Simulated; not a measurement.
**Band gap of C2S3 (P2_1/c) from density functionals to GW**

Aim: the gap of C2S3 (P2_1/c) at several levels of theory on one structure, with the time that each takes.

Method: density functionals, hybrids and G0W0, plane waves, PAW.

### 1. Starting point

The structure is monoclinic, space group P2_1/c (No. 14). The conventional cell has a = 5.805 Å, b = 6.638 Å, c = 10.779 Å, α = 90.00°, β = 109.17°, γ = 90.00°. Nearest to C lie 1 C at 1.37 Å and 2 S at 1.73 Å. Nearest to C lie 3 S at 1.65 to 1.75 Å. Nearest to S lie 2 C at 1.73 to 1.75 Å. Nearest to S lie 2 C at 1.73 to 1.74 Å. Nearest to S lie 1 C at 1.65 Å. Farther neighbours and most contacts between anions are not listed.

Geometry: measured cell, ions relaxed with PBE. The runs that relaxed it are not among those shown.

The logs state that the PAW files were generated under PBE.

### 2. LDA on the 4×4×2 mesh

This step: DFT, LDA, plane waves, PAW; PAW set soft_1.

Input file input.yaml:

```yaml
crystal:
  lattice:
    - [5.805, 0.0, 0.0]
    - [0.0, 6.6377, 0.0]
    - [-3.5391430821, 0.0, 10.1819277854]
  atoms:
    - { symbol: C, position: [0.4275340412, 0.9956591813, 0.0389019337] }
    - { symbol: C, position: [0.5724659588, 0.4956591813, 0.4610980663] }
    - { symbol: C, position: [0.5724659588, 0.0043408187, 0.9610980663] }
    - { symbol: C, position: [0.4275340412, 0.5043408187, 0.5389019337] }
    - { symbol: C, position: [0.2857765633, 0.3123523348, 0.8947240389] }
    - { symbol: C, position: [0.7142234367, 0.8123523348, 0.6052759611] }
    - { symbol: C, position: [0.7142234367, 0.6876476652, 0.1052759611] }
    - { symbol: C, position: [0.2857765633, 0.1876476652, 0.3947240389] }
    - { symbol: S, position: [0.2143970329, 0.1860506622, 0.019479966] }
    - { symbol: S, position: [0.7856029671, 0.6860506622, 0.480520034] }
    - { symbol: S, position: [0.7856029671, 0.8139493378, 0.980520034] }
    - { symbol: S, position: [0.2143970329, 0.3139493378, 0.519479966] }
    - { symbol: S, position: [0.5239473935, 0.2046179098, 0.852551854] }
    - { symbol: S, position: [0.4760526065, 0.7046179098, 0.647448146] }
    - { symbol: S, position: [0.4760526065, 0.7953820902, 0.147448146] }
    - { symbol: S, position: [0.5239473935, 0.2953820902, 0.352551854] }
    - { symbol: S, position: [0.1369031152, 0.5137988273, 0.8191576789] }
    - { symbol: S, position: [0.8630968848, 0.0137988273, 0.6808423211] }
    - { symbol: S, position: [0.8630968848, 0.4862011727, 0.1808423211] }
    - { symbol: S, position: [0.1369031152, 0.9862011727, 0.3191576789] }
kpoints:
  mp_grid: { grid: [4, 4, 2] }
  band_path:
    path:
      - [0.0, 0.0, 0.0]
      - [0.0, 0.5, 0.0]
      - [0.0, 0.5, 0.5]
      - [0.0, 0.0, 0.5]
      - [-0.5, 0.0, 0.5]
      - [-0.5, 0.5, 0.5]
      - [-0.5, 0.5, 0.0]
      - [-0.5, 0.0, 0.0]
      - [-0.5, 0.1, 0.0]
      - [-0.5, 0.15, 0.0]
    npoints: 1
hamiltonian:
  xc: lda
  pseudopotentials: { kind: paw, paw: { folder: soft_1 }, xc_functional: pbe }
scf:
  occupations: { method: fixed }
  n_extra_bands: 10
output:
  eigenvalues: true
  forces: true
  stress: true
  write_density: true
  write_potential: true
  elf: true
  volumetric_format: npy
```

Run with:

```console
dft run input.yaml --threads 2 --pin off --max-ram 92160MiB --backend cuda --events-out ev --progress --plain --runs-dir out --devices 1 --max-vram 13GiB
```

Numbers of over 12 decimals in the logs are rounded to 6 here.

The program printed:

```text
scf.n_extra_bands = 10 over 52 filled bands (N_el = 104.0): the run solves 62 bands
GPUs: using 1 of 1 available (devices: 1).
Engine: dft, x86_64-unknown-linux-gnu
Pseudopotentials: kind: paw
Pseudopotential: C, paw, valence charge 4, recommended cutoff 420 eV (normal), soft_1/C.paw
Pseudopotential: S, paw, valence charge 6, recommended cutoff 420 eV (normal), soft_1/S.paw
Functional definition: SPW92
  exchange = slater_x
  correlation = pw_c
device memory: the entry about to start is reckoned to put 4.3 GiB on a device that reports 66.9 GiB free (of which the cap on the GPU budget leaves the run 13.0 GiB)
GPU FFT provider: cuFFT
GPU libraries: cuBLAS 13.8.2, cuFFT 12.4.0, cuSOLVER 12.3.4
Crystal: 20 atoms, lattice volume = 392.328 Å³
Basis set: ecut = 420 eV, 7669 PW (Γ)
Bands: 62, of which v1, the nominal top of the filled ones, is band 52 counted from 1 (51 counted from 0)
Symmetry: 4 space group operations
Space group: P21/c (ITA 14), of the structure as read, at distance tolerance 7.3e-5 Å
k-points: 18 of 32
Non-local potential: C, projectors of the file, l = 0: 2, l = 1: 2, l = 2: 1
Non-local potential: S, projectors of the file, l = 0: 2, l = 1: 2, l = 2: 1
PAW form: soft (Blöchl's): semilocal exchange-correlation on the pseudo side does not see the compensation charge
PAW frozen core: C, regenerated for the run's functional, and the local potential with it (the file was generated under x = pbe(κ = 0.804, μ = 0.219515), c = pbe(β = 0.066725))
PAW frozen core: S, regenerated for the run's functional, and the local potential with it (the file was generated under x = pbe(κ = 0.804, μ = 0.219515), c = pbe(β = 0.066725))
PAW one-centre angular grid: C, 110 points (default); XC on 64 Gauss nodes
PAW one-centre angular grid: S, 110 points (default); XC on 64 Gauss nodes
Initial density: superposition of atomic densities (chi_scale 0.1, normalization cell, long waves kept (reshape's long-wave potential 0.01 eV rms))
Initial wavefunctions: pseudopotential atomic-orbital guess
GPU buffer pool allocated for 135000 grid points (all kernels)
GPU transforms: local potential and band sums: pruned to the plane-wave sphere, on 40×45×75
Functional: x = slater, c = lda
SCF iter   1: F=—  HF=-12377.575199 eV  |F-HF|=—  |Δ(HF+E_count)|=         —  Δρ=6.91e-2  dr2=2.31e1  ethr=3.10e-3  ⟨swp⟩=5.0  Hψ=4909  notcnv=0  defer=106
preconditioner: auto → Resta (q_TF=auto, 2.187 Å⁻¹)  ε∞=4.6  [insulator: Δε(μ)=1.639 eV  Ē_g=9.846 eV  n_scr=64 (ndim 8)  ℏωp=18.7 eV  f_vac=0.007  ε∞_Penn≈4.6]
SCF iter   2: F=—  HF=-12371.545123 eV  |F-HF|=—  |Δ(HF+E_count)|=    6.03e0  Δρ=2.72e-2  dr2=1.89e0  ethr=3.10e-3  ⟨swp⟩=3.3  Hψ=2847  notcnv=0  defer=109
SCF iter   3: F=—  HF=-12370.960238 eV  |F-HF|=—  |Δ(HF+E_count)|=   5.85e-1  Δρ=1.07e-2  dr2=3.01e-1  ethr=1.82e-3  ⟨swp⟩=3.0  Hψ=2087  notcnv=0  defer=142
SCF iter   4: F=—  HF=-12370.880870 eV  |F-HF|=—  |Δ(HF+E_count)|=   7.94e-2  Δρ=2.16e-3  dr2=2.60e-2  ethr=2.90e-4  ⟨swp⟩=2.0  Hψ=1733  notcnv=0  defer=143
SCF iter   5: F=—  HF=-12370.877973 eV  |F-HF|=—  |Δ(HF+E_count)|=   2.90e-3  Δρ=8.17e-4  dr2=2.59e-3  ethr=2.50e-5  ⟨swp⟩=3.0  Hψ=1982  notcnv=0  defer=144
SCF iter   6: F=—  HF=-12370.878454 eV  |F-HF|=—  |Δ(HF+E_count)|=   4.81e-4  Δρ=1.92e-4  dr2=1.46e-4  ethr=2.49e-6  ⟨swp⟩=2.8  Hψ=2040  notcnv=0  defer=144
SCF iter   7: F=—  HF=-12370.878713 eV  |F-HF|=—  |Δ(HF+E_count)|=   2.59e-4  Δρ=6.10e-5  dr2=3.14e-5  ethr=1.41e-7  ⟨swp⟩=2.0  Hψ=1477  notcnv=0  defer=143
SCF iter   8: F=—  HF=-12370.878422 eV  |F-HF|=—  |Δ(HF+E_count)|=   2.91e-4  Δρ=1.55e-5  dr2=1.44e-6  ethr=3.02e-8  ⟨swp⟩=2.0  Hψ=1799  notcnv=0  defer=130
SCF iter   9: F=—  HF=-12370.878422 eV  |F-HF|=—  |Δ(HF+E_count)|=   1.92e-7  Δρ=4.48e-6  dr2=1.22e-7  ethr=1.39e-9  ⟨swp⟩=2.0  Hψ=1764  notcnv=0  defer=130
SCF iter  10: F=-12370.878423 eV  HF=-12370.878423 eV  |F-HF|=1.31e-9  |Δ(HF+E_count)|=   4.75e-8  Δρ=1.17e-6  dr2=8.36e-9  ethr=9.62e-11  ⟨swp⟩=21.4  Hψ=11417  notcnv=0
SCF 1 converged in 10 iterations: F = -12370.878423 eV  dr2 = 8.36e-9
[...]
device memory: the entry about to start is reckoned to put 2.7 GiB on a device that reports 57.6 GiB free (of which the cap on the GPU budget leaves the run 13.0 GiB)
NSCF: frozen V_eff on 10 k-points
SCF converged after 10 iterations
Free energy (F): -12370.878423 eV
Harris-Foulkes:  -12370.878423 eV  (|F-HF|=1.31e-9)
Internal energy: -12370.878423 eV  (E = F + TS)
E sigma→0 (E₀):  -12370.878423 eV
Fermi energy:    3.487656 eV
--- Per-component energies (eV) ---
  E_band       = -405.096626
  E_kinetic    = 1953.745101
  E_local      = -3989.605003  (includes V_loc(G=0)·N_el)
  E_nonlocal   = 627.052053
  E_hartree    = 1315.258248
  E_xc         = -1414.996663
  E_vxc        = -1435.343152  (∫ρ·V_xc dr)
  E_paw        = -7661.997852  (= ΣΔE_a)
  E_vpaw       = -191.460289  (= ΣTr[D̂ρ^β])
  E_aug_tail   = 0.000117  (compensation charges beyond the density's cutoff)
  E_ewald      = -3202.675455
  E_core_change = 2.341032  (= ΣΔE_core)
  E_smearing   = -0.000000  (= −TS)
  E_closure    = -0.000000  (closes the sum)
  Σ components = -12370.878423   (vs F -12370.878423, Δ=0.00e0)
--- Forces (eV/Å), atoms counted from 1 ---
  atom   1  C      0.09746727     0.00821791    -0.06602754
  atom   2  C     -0.09746727     0.00821791     0.06602754
  atom   3  C     -0.09746727    -0.00821791     0.06602754
  atom   4  C      0.09746727    -0.00821791    -0.06602754
  atom   5  C      0.01832193    -0.05465164     0.00500432
  atom   6  C     -0.01832193    -0.05465164    -0.00500432
  atom   7  C     -0.01832193     0.05465164    -0.00500432
  atom   8  C      0.01832193     0.05465164     0.00500432
  atom   9  S      0.31778825    -0.12082805    -0.16184212
  atom  10  S     -0.31778825    -0.12082805     0.16184212
  atom  11  S     -0.31778825     0.12082805     0.16184212
  atom  12  S      0.31778825     0.12082805    -0.16184212
  atom  13  S     -0.28496398    -0.12822518     0.23826344
  atom  14  S      0.28496398    -0.12822518    -0.23826344
  atom  15  S      0.28496398     0.12822518    -0.23826344
  atom  16  S     -0.28496398     0.12822518     0.23826344
  atom  17  S      0.16594612    -0.26058588     0.10010056
  atom  18  S     -0.16594612    -0.26058588    -0.10010056
  atom  19  S     -0.16594612     0.26058588    -0.10010056
  atom  20  S      0.16594612     0.26058588     0.10010056
  max |Σ_I F_I| component: 1.39e-16 eV/Å
--- Stress (GPa, compression-positive) ---
       -2.998362       0.000000       0.763725
        0.000000      -3.108365      -0.000000
        0.763725      -0.000000      -2.856170
  P = ⅓ Tr σ = -2.9876 GPa (-29.876 kbar)
--- Band table (eV; the first three rows and the last of 18) ---
  k-point 0: bands = [... 48 lower, 2.7583, 3.0308, 3.1115, 3.3019, 5.0112, 5.6695, 5.7391, 5.8271, ... 6 higher]
  k-point 1: bands = [... 48 lower, 2.8943, 2.8943, 3.2784, 3.2784, 5.2948, 5.2948, 5.9129, 5.9129, ... 6 higher]
  k-point 2: bands = [... 48 lower, 2.7585, 3.0436, 3.1296, 3.3842, 5.1943, 5.5875, 5.8117, 5.8344, ... 6 higher]
  k-point 17: bands = [... 48 lower, 2.7076, 2.7076, 3.2506, 3.2506, 5.1839, 5.1839, 5.4547, 5.4547, ... 6 higher]
```

It took 7.2 s on 1 × NVIDIA H100 80GB HBM3 (shared by 6 runs) with 2 threads of AMD EPYC 7R13 (Zen 3), shared host; peak memory 1.1 GiB.

Numbers from this step:

```yaml
pressure: -2.988 GPa
gap: 1.518 eV
valence_top_at: k = (-0.500, 0.100, 0.000)
conduction_bottom_at: k = (-0.500, 0.150, 0.000)
least_direct_gap: 1.519 eV
```

Over mesh and listed points the gap is 1.518 eV, from k = (-0.500, 0.100, 0.000) to k = (-0.500, 0.150, 0.000). The least direct gap found is 1.519 eV, at k = (-0.500, 0.150, 0.000). On the 4×4×2 mesh alone the same run gives 1.522 eV, so that mesh misses an edge of LDA: 1.522 − 1.518 = +0.004 eV.

### 3. PBEsol on the 4×4×2 mesh

This step: DFT, PBEsol, plane waves, PAW; PAW set soft_1.

Changes to input.yaml since step 2:

```diff
@@ -42,3 +42,3 @@
 hamiltonian:
-  xc: lda
+  xc: pbesol
   pseudopotentials: { kind: paw, paw: { folder: soft_1 }, xc_functional: pbe }
@@ -51,5 +51 @@
   stress: true
-  write_density: true
-  write_potential: true
-  elf: true
-  volumetric_format: npy
```

The program printed:

```text
[...]
GPUs: using 1 of 1 available (devices: 1).
[...]
GPU FFT provider: cuFFT
GPU libraries: cuBLAS 13.8.2, cuFFT 12.4.0, cuSOLVER 12.3.4
Crystal: 20 atoms, lattice volume = 392.328 Å³
Basis set: ecut = 420 eV, 7669 PW (Γ), exchange–correlation on 80×90×150 points (8 copies of the dense FFT grid, shifted against one another)
Bands: 62, of which v1, the nominal top of the filled ones, is band 52 counted from 1 (51 counted from 0)
Symmetry: 4 space group operations
[...]
k-points: 18 of 32
[...]
GPU buffer pool allocated for 135000 grid points (all kernels)
[...]
SCF iter   1: F=—  HF=-12591.834547 eV  |F-HF|=—  |Δ(HF+E_count)|=         —  Δρ=6.73e-2  dr2=2.18e1  ethr=3.10e-3  ⟨swp⟩=5.0  Hψ=4904  notcnv=0  defer=106
[...]
atom   7  C     -0.02546138     0.05692688    -0.01636031
  atom   8  C      0.02546138     0.05692688     0.01636031
[...]
atom  17  S      0.07399035    -0.08736028     0.01320743
  atom  18  S     -0.07399035    -0.08736028    -0.01320743
  atom  19  S     -0.07399035     0.08736028    -0.01320743
  atom  20  S      0.07399035     0.08736028     0.01320743
  max |Σ_I F_I| component: 2.78e-17 eV/Å
--- Stress (GPa, compression-positive) ---
       -0.707462       0.000000       0.432927
        0.000000      -0.706312      -0.000000
        0.432927      -0.000000      -0.802486
  P = ⅓ Tr σ = -0.7388 GPa (-7.388 kbar)
--- Band table (eV; the first three rows and the last of 18) ---
  k-point 0: bands = [... 48 lower, 2.9147, 3.2061, 3.2730, 3.4699, 5.2169, 5.8634, 5.9352, 6.0216, ... 6 higher]
  k-point 1: bands = [... 48 lower, 3.0605, 3.0605, 3.4465, 3.4465, 5.4954, 5.4954, 6.1085, 6.1085, ... 6 higher]
  k-point 2: bands = [... 48 lower, 2.9221, 3.2170, 3.2962, 3.5484, 5.3952, 5.7856, 6.0062, 6.0299, ... 6 higher]
  k-point 17: bands = [... 48 lower, 2.8761, 2.8761, 3.4188, 3.4188, 5.3925, 5.3925, 5.6595, 5.6595, ... 6 higher]
[key lines of the parts left out:]
SCF converged after 10 iterations
Free energy (F): -12585.746528 eV
Fermi energy:    3.652925 eV
```

It took 9.2 s on 1 × NVIDIA H100 80GB HBM3 (shared by 6 runs) with 2 threads; peak memory 0.99 GiB.

This step gave:

- pressure: -0.7388 GPa
- gap: 1.561 eV
- valence top at: k = (-0.500, 0.100, 0.000)
- conduction bottom at: Γ
- least direct gap: 1.565 eV

Over mesh and listed points the gap is 1.561 eV, from k = (-0.500, 0.100, 0.000) to k = Γ. The least direct gap found is 1.565 eV, at k = (-0.500, 0.150, 0.000). On the 4×4×2 mesh alone the same run gives 1.564 eV, so that mesh misses an edge of PBEsol: 1.564 − 1.561 = +0.003 eV. PBEsol against LDA: 1.561 − 1.518 = +0.043 eV. Mesh, set of files and cutoff are the same, but the conduction bottom lies at another k point, so this need not be the shift of one pair of states.

### 4. PBE on the 4×4×2 mesh

Levels along a band path and on the mesh show where this functional puts the band edges.

This step: DFT, PBE, plane waves, PAW; PAW set soft_1.

Changes to input.yaml since step 3:

```diff
@@ -34,14 +34,15 @@
       - [0.0, 0.0, 0.5]
+      - [0.0, 0.0, 0.0]
       - [-0.5, 0.0, 0.5]
       - [-0.5, 0.5, 0.5]
+      - [0.0, 0.5, 0.0]
       - [-0.5, 0.5, 0.0]
       - [-0.5, 0.0, 0.0]
-      - [-0.5, 0.1, 0.0]
-      - [-0.5, 0.15, 0.0]
-    npoints: 1
+      - [0.0, 0.0, 0.0]
+    npoints: 10
 hamiltonian:
-  xc: pbesol
-  pseudopotentials: { kind: paw, paw: { folder: soft_1 }, xc_functional: pbe }
+  xc: pbe
+  pseudopotentials: { kind: paw, paw: { folder: soft_1 } }
 scf:
-  occupations: { method: fixed }
+  occupations: { method: fermi_dirac, width: 0.02 }
   n_extra_bands: 10
@@ -51 +52,5 @@
   stress: true
+  write_density: true
+  write_potential: true
+  elf: true
+  volumetric_format: npy
```

The program printed:

```text
[...]
GPUs: using 1 of 1 available (devices: 1).
[...]
GPU FFT provider: cuFFT
GPU libraries: cuBLAS 13.8.2, cuFFT 12.4.0, cuSOLVER 12.3.4
Crystal: 20 atoms, lattice volume = 392.328 Å³
Basis set: ecut = 420 eV, 7669 PW (Γ), exchange–correlation on 80×90×150 points (8 copies of the dense FFT grid, shifted against one another)
[...]
k-point 0: bands = [... 48 lower, 2.9779, 3.2728, 3.3386, 3.5280, 5.2999, 5.9293, 6.0122, 6.0948, ... 6 higher]
  k-point 1: bands = [... 48 lower, 3.1304, 3.1304, 3.5056, 3.5056, 5.5710, 5.5710, 6.1756, 6.1756, ... 6 higher]
  k-point 2: bands = [... 48 lower, 2.9932, 3.2831, 3.3624, 3.6030, 5.4721, 5.8572, 6.0773, 6.0994, ... 6 higher]
  k-point 17: bands = [... 48 lower, 2.9501, 2.9501, 3.4777, 3.4777, 5.4815, 5.4815, 5.7377, 5.7377, ... 6 higher]
[key lines of the parts left out:]
SCF converged after 10 iterations
Free energy (F): -12825.514461 eV
Fermi energy:    4.499946 eV
P = ⅓ Tr σ = 1.3865 GPa (13.865 kbar)
```

Run time: 16 s. Hardware: 1 × NVIDIA H100 80GB HBM3 (shared by 6 runs) with 2 threads; peak memory 1.2 GiB.

This step gave:

```
pressure             : 1.386 GPa
gap                  : 1.590 eV
valence top at       : k = (-0.500, 0.100, 0.000)
conduction bottom at : Γ
least direct gap     : 1.607 eV
```

Over mesh and path the gap is 1.590 eV, from k = (-0.500, 0.100, 0.000) to k = Γ. The least direct gap found is 1.607 eV, at k = (-0.500, 0.150, 0.000). On the 4×4×2 mesh alone the same run gives 1.592 eV, so that mesh misses an edge of PBE: 1.592 − 1.590 = +0.002 eV. PBE against PBEsol: 1.590 − 1.561 = +0.029 eV, with the same mesh, files and cutoff, and both edges at the same k points.

### 5. r2SCAN on the 4×4×2 mesh

r2SCAN is a meta-GGA: it depends on the kinetic-energy density as well as on the density and its gradient.

This step: DFT, r2SCAN, plane waves, PAW; PAW set soft_1.

Changes to input.yaml since step 4:

```diff
@@ -34,15 +34,14 @@
       - [0.0, 0.0, 0.5]
-      - [0.0, 0.0, 0.0]
       - [-0.5, 0.0, 0.5]
       - [-0.5, 0.5, 0.5]
-      - [0.0, 0.5, 0.0]
       - [-0.5, 0.5, 0.0]
       - [-0.5, 0.0, 0.0]
-      - [0.0, 0.0, 0.0]
-    npoints: 10
+      - [-0.5, 0.1, 0.0]
+      - [-0.5, 0.15, 0.0]
+    npoints: 1
 hamiltonian:
-  xc: pbe
+  xc: r2scan
   pseudopotentials: { kind: paw, paw: { folder: soft_1 } }
 scf:
-  occupations: { method: fermi_dirac, width: 0.02 }
+  occupations: { method: fixed }
   n_extra_bands: 10
@@ -52,5 +51 @@
   stress: true
-  write_density: true
-  write_potential: true
-  elf: true
-  volumetric_format: npy
```

The program printed:

```text
[...]
GPUs: using 1 of 1 available (devices: 1).
[...]
GPU FFT provider: cuFFT
GPU libraries: cuBLAS 13.8.2, cuFFT 12.4.0, cuSOLVER 12.3.4
Crystal: 20 atoms, lattice volume = 392.328 Å³
Basis set: ecut = 500 eV, 9935 PW (Γ), exchange–correlation on 180×200×320 points (64 copies of the dense FFT grid, shifted against one another)
[...]
k-point 0: bands = [... 48 lower, 2.7146, 3.0586, 3.0991, 3.3227, 5.2717, 5.9323, 6.0270, 6.0977, ... 6 higher]
  k-point 1: bands = [... 48 lower, 2.8794, 2.8794, 3.3006, 3.3006, 5.5534, 5.5534, 6.1925, 6.1925, ... 6 higher]
  k-point 2: bands = [... 48 lower, 2.7304, 3.0516, 3.1357, 3.3938, 5.4525, 5.8595, 6.0923, 6.1019, ... 6 higher]
  k-point 17: bands = [... 48 lower, 2.6912, 2.6912, 3.2670, 3.2670, 5.4683, 5.4683, 5.7319, 5.7319, ... 6 higher]
[key lines of the parts left out:]
SCF converged after 9 iterations
Free energy (F): -12876.815776 eV
Fermi energy:    3.509299 eV
P = ⅓ Tr σ = -0.5010 GPa (-5.010 kbar)
```

The job ended after 22 s (1 × NVIDIA H100 80GB HBM3 (shared by 6 runs) with 2 threads; peak memory 1.5 GiB).

Numbers from this step:

```
pressure             : -0.5010 GPa
gap                  : 1.761 eV
valence top at       : k = (-0.500, 0.100, 0.000)
conduction bottom at : Γ
least direct gap     : 1.784 eV
```

Over mesh and listed points the gap is 1.761 eV, from k = (-0.500, 0.100, 0.000) to k = Γ. The least direct gap found is 1.784 eV, at k = (-0.500, 0.150, 0.000). r2SCAN against PBE: 1.761 − 1.590 = +0.171 eV. The runs also differ in plane-wave cutoff (420 eV and 500 eV), so how much of this comes from the functional alone is not known.

(Continued in part 2 of 3.)

[Paths, hosts, dates, memory and timing lines, banners, echoed tables and standing remarks are left out of the program output.]

[Logs are printed without paths, hosts, clocks, repeated set-up lines and the standing remarks that a program may print on its own settings, such as how far it seeks lower states.]

[Runs of the session that timed out or met a known fault of the program may be left out.]

[Cells called generated may have been cut or substituted from an entry of the Crystallography Open Database or the Materials Project.]

[Hosts, paths, dates, database ids (printed as entryN), source tags and the programs' standing remarks are cut or masked in the printed files.]

[Where an RPA ε∞ is given, it is that of the G0W0 mesh and is not shown converged in it. Names of k-points follow the symmetry that the program found, which can be lower than the space group named. Band edges on a path are those of the sampled points; other points can move an edge, and change direct to indirect where valleys lie close.]

[Hybrid gaps are those of their k-mesh and are not shown converged in it.]
